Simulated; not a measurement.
Entries from a set of simulations; values are calculated unless marked as measured.

**MoGe2As4 monolayer in a perpendicular field**

The cell holds 7 atoms: 4 As, 2 Ge and 1 Mo. Cell: a = 3.632 Å, b = 3.632 Å, c = 28.170 Å, α = 90.0°, β = 90.0°, γ = 120.0°. Vacuum lies along c.

```xyz
7
Lattice="3.6316 0.0000 0.0000 -1.8158 3.1451 0.0000 0.0000 0.0000 28.1696" Properties=species:S:1:pos:R:3
As    0.0000    0.0000    9.0000
Ge    0.0000    2.0967   10.1921
As    0.0000    2.0967   12.6167
Mo    0.0000    0.0000   14.0848
As    0.0000    2.0967   15.5529
Ge    0.0000    2.0967   17.9775
As    0.0000    0.0000   19.1696
```

* method: plane-wave DFT, PBE-D3(BJ), built-in PAW (and 1 further level or step)
* program: unnamed code
* settings of one run: cutoff 420 eV, 12×12×1 k-mesh, smearing width 0.02585 eV, 1 layers, stack MoGe2As4 monolayer
* cost: 4 runs, 1.9 min in all on 4 threads of INTEL XEON PLATINUM 8581C at 2.30GHz (Emerald Rapids), shared host (the runs of this entry)
* notes: The program’s warnings: xc potential rough in thin density. Semilocal functionals give gaps that are too small, and excitons are not included. Spin-orbit coupling is left out, which matters for the bands of elements this heavy. The outer anions sit over the metal atoms, one of several polytypes of such layers and not the lowest for every compound.
* gap without field: 0.592 eV
* ionisation energy, upper face: 4.98 eV
* electron affinity, upper face: 4.39 eV
* equivalent conductor thickness, atoms held: 12.3 Å

The induced dipole equals that of a perfect conductor 12.26 Å thick, while the outer atoms lie 10.17 Å apart; an out-of-plane ε follows only once a thickness t is chosen, by 1 − 1/ε = 12.26 Å / t. The gap goes from 0.59 eV to 0.58 eV at -0.1 V/Å.

[Logs are printed without paths, hosts, clocks, repeated set-up lines and the standing remarks that a program may print on its own settings, such as how far it seeks lower states.]

[Hosts, paths, dates, database ids (printed as entryN), source tags and the programs' standing remarks are cut or masked in the printed files.]

[Maps of the electrostatic potential energy from the program leave out the sawtooth potential of an applied field or a dipole correction, so their vacuum need not be flat; planar profiles and work functions include it.]
